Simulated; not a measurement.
# Moving the knobs of a GW run on SnC (honeycomb monolayer)

Aim: change settings of a G0W0 run on SnC (honeycomb monolayer) and see what moves.

Main program and level: unnamed code; G0W0 on PBE, plane waves, PAW; PAW set soft_1.

Report form: the programs' logs are mostly left out.

In doubt: GW ran without a cut-off Coulomb interaction for the vacuum (step 4), so the values of those runs are not to be relied on.

### 1. Starting point

The cell holds 2 atoms: 1 Sn and 1 C. Its edges and angles: a = 3.594 Å, b = 3.594 Å, c = 23.200 Å, α = 90.0°, β = 90.0°, γ = 120.0°. Vacuum lies along c.

Coordinates:

```cif
data_structure
_symmetry_space_group_name_H-M 'P 1'
_symmetry_Int_Tables_number 1
_cell_length_a 3.5943
_cell_length_b 3.5943
_cell_length_c 23.2000
_cell_angle_alpha 90.000
_cell_angle_beta 90.000
_cell_angle_gamma 120.000
_cell_volume 259.57
loop_
_atom_site_label
_atom_site_type_symbol
_atom_site_fract_x
_atom_site_fract_y
_atom_site_fract_z
_atom_site_occupancy
Sn1 Sn 0.33333 0.66667 0.49991 1
C2 C 0.66667 0.33333 0.50009 1
```

The structure was relaxed with PBE. The runs that relaxed it are not among those shown. The Coulomb interaction is cut off across the vacuum.

### 2. The base run: 3×3×1 mesh, 233 empty bands, screening to 54 eV, PAW set soft_1 files

G0W0 replaces the xc potential by the self-energy, built once from these orbitals. Only a window of levels is corrected, while the sums run over the empty bands that the input names. This step takes PAW set soft_1 files.

File input.yaml:

```yaml
crystal:
  lattice:
    - [3.5943017219, 0.0, 0.0]
    - [-1.7971508609, 3.1127566001, 0.0]
    - [0.0, 0.0, 23.2]
  atoms:
    - { symbol: Sn, position: [0.3333333333, 0.6666666667, 0.4999116501] }
    - { symbol: C, position: [0.6666666667, 0.3333333333, 0.5000883499] }
  periodic: [true, true, false]
kpoints:
  mp_grid: { grid: [3, 3, 1] }
hamiltonian:
  xc: pbe
  pseudopotentials: { kind: paw, paw: { folder: soft_1 } }
scf:
  occupations: { method: fixed }
gw:
  n_empty_bands: 233
  ecut_chi: 54.0
  qp_bands: [v2, c2]
  qp_kpoints: band_edges
  screening: { model: contour_deformation }
```

Started as:

```bash
$ dft run input.yaml --threads 4 --pin off --max-ram 17510MiB --backend cpu --events-out ev --progress --plain --runs-dir out
```

Elapsed: 13 s, on 4 threads of Arm Neoverse V1, shared host; peak memory 1.3 GiB; 48 s of CPU time.

This step gave:

```
bands summed                                 : 242
plane waves in the screening matrix          : 231
q-points in the mesh                         : 9
G0W0 gap on the mesh                         : 1.491 eV
k of the valence top                         : 0.3333, 0.3333, 0
k of the conduction bottom                   : 0, 0, 0
starting gap on the mesh                     : 0.8941 eV
Z at the valence top                         : 0.6604
Z at the conduction bottom                   : 0.6873
least direct G0W0 gap on the computed points : 2.057 eV
```

The gap on the mesh goes from 0.89 eV to 1.49 eV, a correction of +0.60 eV. Between the two edge states, bare exchange in place of the xc potential would open the gap by 6.58 eV, and correlation takes back 5.98 eV.

### 3. Variant: taller cell

The cell differs from the one that the last finished run ended in (c 23.200 → 35.200 Å).

input.yaml, the sections that differ from step 2:

```yaml
crystal:
  lattice:
    - [3.5943017219, 0.0, 0.0]
    - [-1.7971508609, 3.1127566001, 0.0]
    - [0.0, 0.0, 35.2]
  atoms:
    - { symbol: Sn, position: [0.3333333333, 0.6666666667, 0.4999417694] }
    - { symbol: C, position: [0.6666666667, 0.3333333333, 0.5000582306] }
  periodic: [true, true, false]
gw:
  n_empty_bands: 354
  ecut_chi: 54.0
  qp_bands: [v2, c2]
  qp_kpoints: band_edges
  screening: { model: contour_deformation }
# kpoints, hamiltonian, scf: as in step 2
```

Wall time 37 s (4 threads); peak memory 2.5 GiB.

The G0W0 gap on the mesh is 1.493 eV.

Against the base:

```csv
setting,base,variant
empty bands,233,354
cell height (Å),23.2,35.2
```

```csv
quantity,variant,base
starting gap on the mesh,0.894,0.894
G0W0 gap on the mesh,1.493,1.491
least direct G0W0 gap on the computed points,2.059,2.057
Z at the valence top,0.660,0.660
Z at the conduction bottom,0.687,0.687
```

### 4. Variant: repeated sheets, Coulomb interaction not cut

The cell differs from the one that the last finished run ended in (c 35.200 → 12.000 Å).

input.yaml, the sections that differ from step 3:

```yaml
crystal:
  lattice:
    - [3.5943017219, 0.0, 0.0]
    - [-1.7971508609, 3.1127566001, 0.0]
    - [0.0, 0.0, 12.0]
  atoms:
    - { symbol: Sn, position: [0.3333333333, 0.6666666667, 0.4998291901] }
    - { symbol: C, position: [0.6666666667, 0.3333333333, 0.5001708099] }
  periodic: [true, true, true]
gw:
  n_empty_bands: 120
  ecut_chi: 54.0
  qp_bands: [v2, c2]
  qp_kpoints: band_edges
  screening: { model: contour_deformation }
# kpoints, hamiltonian, scf: as in step 3
```

Wall time 2.9 s (4 threads); peak memory 0.53 GiB.

Against the base:

```csv
setting,base,variant
empty bands,233,120
cell height (Å),23.2,12.0
Coulomb cut-off,across the vacuum,none
```

```csv
quantity,variant,base
starting gap on the mesh,0.893,0.894
G0W0 gap on the mesh,1.450,1.491
least direct G0W0 gap on the computed points,1.990,2.057
Z at the valence top,0.669,0.660
Z at the conduction bottom,0.696,0.687
```

### 5. Outcome

```yaml
base: 1.49 eV, 13 s
taller_cell: 1.49 eV, 37 s
repeated_sheets_coulomb_interaction_not_cut: 1.45 eV, 2.9 s
```

In words: Taller cell: the gap moves by +0.002 eV and the time by a factor of 2.7. The variant differs from the base in empty bands and cell height together, so the change can't be laid to one of them. Repeated sheets, Coulomb interaction not cut: the gap moves by −0.04 eV and the time by a factor of 0.22; such settings are too crude to quote. The variant differs from the base in empty bands, cell height and Coulomb cut-off together, so the change can't be laid to one of them. All runs here use a coarse mesh and modest cutoffs; they test settings and are not final values. Mesh or cutoff lie under what a gap needs, so these runs test behaviour and cost; their gaps are not to be quoted. The mesh in the plane is coarse for a sheet; gap and any exciton binding can still move on denser ones. The many-body steps are scalar-relativistic: spin-orbit coupling is not in them.

[Paths, hosts, dates, memory and timing lines, banners, echoed tables and standing remarks are left out of the program output.]

[Logs are printed without paths, hosts, clocks, repeated set-up lines and the standing remarks that a program may print on its own settings, such as how far it seeks lower states.]

[Runs of the session that timed out or met a known fault of the program may be left out.]

[Cells called generated may have been cut or substituted from an entry of the Crystallography Open Database or the Materials Project.]

[Hosts, paths, dates, database ids (printed as entryN), source tags and the programs' standing remarks are cut or masked in the printed files.]
